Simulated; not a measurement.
# Simulated STM of W(100)-(2x1)-Cl, hollow site, part 2 of 2

Aim: Tersoff-Hamann images and vacuum spectra of W(100)-(2x1)-Cl, hollow site.

Plane-wave DFT, r2SCAN, built-in PAW (the session's first sound run).

So far, work function, upper face (eV): step 2 (relaxing the slab) 4.35.

**3. Images and spectra (continued)**

Band density in the ca plane at fractional y = 0.500, with atoms of W and Cl within 0.2 Å of it.

Ten steps, logarithmic in the rise over the least value, from '0' (0.000 Å⁻³) to '9' (0.064 Å⁻³), each cell a mean:
```
99987545666666555667776543211000000000000000
88888777776666777777666543211000000000000000
77778999986667898877665543211000000000000000
66677899976667999976665543211000000000000000
66677899976667999976665543211000000000000000
77778999986667898877665543211000000000000000
88888766776666677777666543211000000000000000
99987545666666555567776543211000000000000000
99986545566666544467776543211000000000000000
89887666666666655567775433321000000000000000
77778888976677877777754455432100000000000000
66777999986678989877545766643100000000000000
66666899976678989876536856653100000000000000
66777999986678989877545766643100000000000000
77778888876677877777754444432100000000000000
89887666666666655567775433321000000000000000
99986545566666544467776543211000000000000000
```
Columns run along c (16.0 Å, from fractional 0.31 to 0.95 of the cell), rows up along a (6.3 Å). Atoms in or near the plane, at fractional coordinates: W at (0.41, 0.25), W at (0.41, 0.75), W at (0.53, 0.25), W at (0.54, 0.75), Cl at (0.67, 0.25).

Band density in the ca plane at fractional y = 0.500, with atoms of W and Cl within 0.2 Å of it.

Values in Å⁻³, 9 rows by 16 columns, each cell a mean:
```
0.06 0.05 0.03 0.04 0.03 0.03 0.04 0.04 0.02 0.00 0.00 0.00 0.00 0.00 0.00 0.00
0.03 0.06 0.10 0.07 0.04 0.12 0.10 0.04 0.01 0.00 0.00 0.00 0.00 0.00 0.00 0.00
0.03 0.05 0.11 0.07 0.03 0.13 0.10 0.04 0.01 0.00 0.00 0.00 0.00 0.00 0.00 0.00
0.05 0.05 0.04 0.04 0.04 0.05 0.05 0.04 0.02 0.00 0.00 0.00 0.00 0.00 0.00 0.00
0.07 0.04 0.02 0.03 0.03 0.02 0.02 0.04 0.01 0.00 0.00 0.00 0.00 0.00 0.00 0.00
0.04 0.06 0.06 0.05 0.04 0.06 0.06 0.03 0.02 0.01 0.00 0.00 0.00 0.00 0.00 0.00
0.03 0.05 0.12 0.06 0.05 0.12 0.08 0.02 0.03 0.03 0.01 0.00 0.00 0.00 0.00 0.00
0.04 0.06 0.09 0.06 0.05 0.08 0.07 0.03 0.02 0.02 0.00 0.00 0.00 0.00 0.00 0.00
0.07 0.04 0.02 0.03 0.04 0.02 0.03 0.04 0.01 0.00 0.00 0.00 0.00 0.00 0.00 0.00
```
Columns run along c (16.0 Å, from fractional 0.31 to 0.95 of the cell), rows up along a (6.3 Å). Atoms in or near the plane, at fractional coordinates: W at (0.41, 0.25), W at (0.41, 0.75), W at (0.53, 0.25), W at (0.54, 0.75), Cl at (0.67, 0.25).

By hand: a state at energy E under a flat barrier decays with κ = 0.512 √(barrier in eV) Å⁻¹. For the window at +0.2 V the mean barrier is 4.35 − (+0.10) = 4.25 eV, so κ = 1.06 Å⁻¹ for states at the zone centre; the fit gives 1.23 Å⁻¹. It is larger, as for states with momentum along the surface, which decay faster.

Over the biases and setpoints the corrugation runs from 0.036 to 0.58 Å.

**4. Another functional: hamiltonian.xc = "rpbe"**

This step: plane-wave DFT, RPBE, built-in PAW; Tersoff-Hamann images, but for the change named below.

The geometry is kept and the functional is RPBE; other changes against the main runs: but for the change named below files and cutoff 500 → 420.

input.yaml

```yaml
crystal:
  lattice:
    - [6.32, 0.0, 0.0]
    - [0.0, 3.16, 0.0]
    - [0.0, 0.0, 24.8218601799]
  atoms:
    - { symbol: W, position: [0.0, 0.0, 0.3424400886] }
    - { symbol: W, position: [0.5, 0.0, 0.3424400886] }
    - { symbol: W, position: [0.25, 0.5, 0.406093658] }
    - { symbol: W, position: [0.75, 0.5, 0.406093658] }
    - { symbol: W, position: [-0.0052530428, 0.0, 0.4693712053] }
    - { symbol: W, position: [0.5052530428, 0.0, 0.4693712053] }
    - { symbol: W, position: [0.25, 0.5, 0.529636512] }
    - { symbol: W, position: [0.75, 0.5, 0.5372428088] }
    - { symbol: W, position: [0.0327479625, 0.0, 0.5939270316] }
    - { symbol: W, position: [0.4672520375, 0.0, 0.5939270316] }
    - { symbol: Cl, position: [0.25, 0.5, 0.6661916935] }
kpoints:
  mp_grid: { grid: [10, 20, 1] }
hamiltonian:
  xc: rpbe
scf:
  occupations: { method: fermi_dirac, width: 0.05 }
  convergence: { dr2_threshold: 1.0e-09 }
  n_extra_bands: 23
efield:
  axis: 3
  dipole_correction: true
  ramp_position: 0.97
  ramp_width: 0.06
output:
  band_densities: [{ e_range: [-0.7, 0] }, { e_range: [0, 0.7] }]
  write_potential: true
  write_density: true
  volumetric_format: npy
```

Command:

```sh
$ dft run input.yaml --threads 4 --pin off --max-ram 12288MiB --backend cpu --events-out ev --progress --plain --runs-dir out
```

The job ended after 2.6 min (4 threads of Arm Neoverse V1, shared host; peak memory 3.4 GiB).

This step gave:

```yaml
energy_at_zero_smearing: -105051.3200 eV
work_function_upper_face: 4.212 eV
work_function_lower_face: 4.067 eV
dipole_along_the_normal: -0.01602 e·Å
decay_constant_at_minus_0p7_v: 1.210 Å⁻¹
decay_constant_at_plus_0p7_v: 1.174 Å⁻¹
step_between_the_vacuum_levels: 0.1451 eV
```

Tip height over the top atom over a1 and a2. Constant current at the density 1.812e-05 e/Å^3, sample bias -0.7 V.

Values in Å, 12 rows by 16 columns, each cell a mean:
```
2.97 3.02 3.08 3.11 3.12 3.10 3.06 2.99 2.95 2.91 2.88 2.87 2.87 2.88 2.90 2.93
2.97 3.03 3.09 3.12 3.13 3.11 3.06 3.00 2.95 2.90 2.88 2.87 2.87 2.88 2.90 2.93
2.97 3.03 3.10 3.13 3.14 3.12 3.07 3.00 2.95 2.90 2.88 2.86 2.86 2.87 2.90 2.93
2.97 3.04 3.10 3.14 3.15 3.13 3.08 3.00 2.94 2.89 2.87 2.86 2.86 2.87 2.89 2.93
2.97 3.04 3.11 3.15 3.16 3.13 3.08 3.00 2.94 2.89 2.86 2.85 2.85 2.86 2.89 2.93
2.97 3.04 3.11 3.15 3.16 3.14 3.08 3.00 2.94 2.89 2.86 2.85 2.85 2.86 2.88 2.93
2.97 3.04 3.11 3.15 3.16 3.14 3.08 3.00 2.94 2.89 2.86 2.85 2.85 2.86 2.89 2.93
2.97 3.04 3.11 3.15 3.16 3.13 3.08 3.00 2.94 2.89 2.87 2.85 2.85 2.86 2.89 2.93
2.97 3.03 3.10 3.14 3.15 3.12 3.07 3.00 2.94 2.90 2.87 2.86 2.86 2.87 2.89 2.93
2.97 3.03 3.09 3.13 3.14 3.11 3.07 3.00 2.95 2.90 2.88 2.87 2.87 2.87 2.90 2.93
2.97 3.03 3.08 3.12 3.13 3.10 3.06 3.00 2.95 2.90 2.88 2.87 2.87 2.88 2.90 2.93
2.97 3.02 3.08 3.11 3.12 3.10 3.06 2.99 2.95 2.91 2.89 2.87 2.87 2.88 2.90 2.93
```
Columns: a1 from 0 to 0.978; rows upwards: a2 from 0 to 0.958.

Tip height over the top atom over a1 and a2. Constant current at the density 1.928e-05 e/Å^3, sample bias +0.7 V.

Values in Å, 12 rows by 16 columns, each cell a mean:
```
2.92 2.98 3.06 3.11 3.12 3.09 3.03 2.94 2.89 2.86 2.85 2.85 2.85 2.85 2.85 2.88
2.93 3.00 3.08 3.14 3.15 3.11 3.05 2.96 2.90 2.85 2.84 2.84 2.84 2.84 2.85 2.88
2.94 3.03 3.12 3.17 3.19 3.15 3.08 2.98 2.90 2.85 2.83 2.82 2.82 2.83 2.84 2.89
2.96 3.06 3.16 3.21 3.22 3.19 3.12 3.01 2.91 2.84 2.81 2.80 2.80 2.81 2.84 2.89
2.97 3.08 3.18 3.24 3.25 3.21 3.14 3.02 2.92 2.84 2.80 2.79 2.79 2.80 2.83 2.90
2.98 3.09 3.19 3.25 3.26 3.23 3.15 3.03 2.93 2.83 2.79 2.78 2.78 2.79 2.83 2.90
2.98 3.09 3.19 3.24 3.26 3.22 3.15 3.03 2.92 2.83 2.80 2.78 2.78 2.79 2.83 2.90
2.97 3.07 3.17 3.23 3.24 3.20 3.13 3.02 2.92 2.84 2.81 2.79 2.79 2.80 2.83 2.89
2.95 3.04 3.14 3.19 3.21 3.17 3.10 2.99 2.91 2.84 2.82 2.81 2.81 2.82 2.84 2.89
2.94 3.02 3.10 3.15 3.17 3.13 3.07 2.97 2.90 2.85 2.83 2.83 2.83 2.83 2.85 2.88
2.92 2.99 3.07 3.12 3.13 3.10 3.04 2.95 2.89 2.85 2.85 2.85 2.85 2.85 2.85 2.88
2.91 2.98 3.05 3.10 3.11 3.08 3.02 2.94 2.89 2.86 2.85 2.85 2.85 2.85 2.86 2.88
```
Columns: a1 from 0 to 0.978; rows upwards: a2 from 0 to 0.958.

The work function comes to 4.21 eV, -0.14 eV from the first level.

**5. Another functional: hamiltonian.xc = "pbe"**

This step: plane-wave DFT, PBE, built-in PAW; Tersoff-Hamann images, but for the change named below.

The geometry is kept and the functional is PBE; other changes against the main runs: but for the change named below files and cutoff 500 → 420.

Changes to input.yaml since step 4:

```diff
@@ -20,3 +20,3 @@
 hamiltonian:
-  xc: rpbe
+  xc: pbe
 scf:
```

Run time: 2.7 min. Hardware: 4 threads; peak memory 3.4 GiB.

Numbers from this step:

| Property | Result |
| --- | --- |
| energy at zero smearing | -104919.9481 eV |
| work function, upper face | 4.343 eV |
| work function, lower face | 4.222 eV |
| dipole along the normal | -0.01335 e·Å |
| decay constant at -0.7 V | 1.228 Å⁻¹ |
| decay constant at +0.7 V | 1.194 Å⁻¹ |
| step between the vacuum levels | 0.1210 eV |

Tip height over the top atom over a1 and a2. Constant current at the density 1.626e-05 e/Å^3, sample bias -0.7 V.

Ten even steps from '0' (2.85 Å) to '9' (3.16 Å):
```
34578888765321110001123
34678888765321110001122
34678888765321100001122
34678898765321100000122
34678998765321100000112
34678998865321100000112
34678999865321000000112
34679999865321000000112
35689999875321000000012
35689999875321000000012
35689999875321000000012
35689999875321000000012
35689999875321000000012
35689999875321000000012
35689999875321000000012
34679999865321000000112
34678999865321000000112
34678998865321100000112
34678998765321100000112
34678898765321100000122
34678888765321100001122
34678888765321110001122
34578888765321110001123
34578888765321110001123
```
Columns: a1 from 0 to 0.978; rows upwards: a2 from 0 to 0.958.

Tip height over the top atom over a1 and a2. Constant current at the density 1.666e-05 e/Å^3, sample bias +0.7 V.

Ten even steps from '0' (2.77 Å) to '9' (3.27 Å):
```
23456666543221111111112
23456776653221111111112
23466777654221111111112
23567777654321111111112
24567887754321111111112
34578888764321100000112
34678898765321000000112
34678998865321000000012
35689999875321000000012
35689999875321000000012
35789999875421000000012
35789999875421000000012
35789999875421000000012
35689999875321000000012
35689999875321000000012
34678998865321000000012
34678898765321000000112
34578888764321100000112
24567887754321111111112
23567777654321111111112
23466777654221111111112
23456776653221111111112
23456666543221111111112
23456666543221111111112
```
Columns: a1 from 0 to 0.978; rows upwards: a2 from 0 to 0.958.

The work function comes to 4.34 eV, -0.01 eV from the first level.

**6. A changed input**

This step: plane-wave DFT, r2SCAN, built-in PAW; Tersoff-Hamann images.

A run with a changed input: it repeats the earlier run that gave the images with kpoints.mp_grid.grid from [10, 20, 1] to [3, 5, 1]; its output block differs too.

Changes to input.yaml since step 5:

```diff
@@ -18,5 +18,5 @@
 kpoints:
-  mp_grid: { grid: [10, 20, 1] }
+  mp_grid: { grid: [3, 5, 1] }
 hamiltonian:
-  xc: pbe
+  xc: r2scan
 scf:
```

The job ended after 33 s (4 threads; peak memory 2.1 GiB).

```csv
quantity,this run,earlier run,difference
"work function, upper face (eV)",4.344,4.350,-0.0054
"work function, lower face (eV)",4.212,4.187,0.025
dipole along the normal (e·Å),-0.01461,-0.01795,0.0033
decay constant at -0.7 V (Å⁻¹),1.235,1.248,-0.012
"corrugation at -0.7 V, setpoint from 3 Å (Å)",0.1504,0.2162,-0.066
decay constant at +0.7 V (Å⁻¹),1.187,1.218,-0.032
"corrugation at +0.7 V, setpoint from 3 Å (Å)",0.3259,0.4062,-0.080
```

What moves beyond 0.01 in its unit (for the dipole 0.5 % and 5e-5 e·Å, for corrugations under 0.1 Å a tenth of their size): dipole along the normal (+0.00335 e·Å), corrugation at +0.7 V, setpoint from 3 Å (-0.0803 Å), corrugation at -0.7 V, setpoint from 3 Å (-0.0658 Å), decay constant at +0.7 V (-0.0315 Å⁻¹) and work function, lower face (+0.0249 eV), among others.

The change shows in the results, which are not taken further.

**7. Varying the input**

An input spoilt on purpose, to show how the run answers: it repeats the earlier run that gave the images with efield.ramp_width from 0.06 to 0.9, and scf.max_iter set to 75; its output block differs too.

Changes to input.yaml since step 6:

```diff
@@ -18,3 +18,3 @@
 kpoints:
-  mp_grid: { grid: [3, 5, 1] }
+  mp_grid: { grid: [10, 20, 1] }
 hamiltonian:
@@ -25,2 +25,3 @@
   n_extra_bands: 23
+  max_iter: 75
 efield:
@@ -29,3 +30,3 @@
   ramp_position: 0.97
-  ramp_width: 0.06
+  ramp_width: 0.9
 output:
```

The job ended after 0.67 s (4 threads; peak memory 1.6 GiB).

The program refused the input before any cycle.

The program's message: “Error: efield: ion 0 (W) at fractional coordinate 0.3424 along the field axis lies inside the sawtooth ramp with 2 of the planes that the density is read on at each end, [0.9596, 0.8804] — the ramp mu …”

The fault put into the input: a ramp so wide that it reaches the atoms.

**8. Summary of results**

| Property | Result |
| --- | --- |
| work function | 4.35 eV |
| filled states, sample bias -0.2 V, setpoint the mean density at 3 Å | corrugation 0.17 Å, highest over Cl |
| filled states, sample bias -0.2 V, setpoint the mean density at 5 Å | corrugation 0.20 Å, highest 1.8 Å off the nearest upper atom (W) |
| filled states, sample bias -0.7 V, setpoint the mean density at 3 Å | corrugation 0.22 Å, highest over Cl |
| filled states, sample bias -0.7 V, setpoint the mean density at 5 Å | corrugation 0.036 Å, highest over Cl |
| filled states, sample bias -1.5 V, setpoint the mean density at 3 Å | corrugation 0.41 Å, highest over Cl |
| filled states, sample bias -1.5 V, setpoint the mean density at 5 Å | corrugation 0.17 Å, highest over Cl |
| empty states, sample bias +0.2 V, setpoint the mean density at 3 Å | corrugation 0.24 Å, highest 1.8 Å off the nearest upper atom (W) |
| empty states, sample bias +0.2 V, setpoint the mean density at 5 Å | corrugation 0.28 Å, highest 1.8 Å off the nearest upper atom (W) |
| empty states, sample bias +0.7 V, setpoint the mean density at 3 Å | corrugation 0.41 Å, highest over Cl |
| empty states, sample bias +0.7 V, setpoint the mean density at 5 Å | corrugation 0.23 Å, highest over Cl |
| empty states, sample bias +1.5 V, setpoint the mean density at 3 Å | corrugation 0.58 Å, highest over Cl |
| empty states, sample bias +1.5 V, setpoint the mean density at 5 Å | corrugation 0.35 Å, highest over Cl |

What this shows: The bright spots lie over Cl or, by bias and height, over a site between the upper atoms in the filled states and over a site between the upper atoms or, by bias and height, over Cl in the empty states, with corrugations from 0.036 to 0.58 Å. Between 3 and 5 Å the density falls as exp(−2κz) with κ from 1.17 to 1.28 Å⁻¹, so the current drops by a factor of 10 to 13 per ångström. The Tersoff-Hamann model takes an s-wave tip and leaves out forces between tip and sample. The in-plane cell was held at the value typed in, not relaxed. Spin-orbit coupling is left out, which matters for the bands of elements this heavy.

[Logs are printed without paths, hosts, clocks, repeated set-up lines and the standing remarks that a program may print on its own settings, such as how far it seeks lower states.]

[Hosts, paths, dates, database ids (printed as entryN), source tags and the programs' standing remarks are cut or masked in the printed files.]
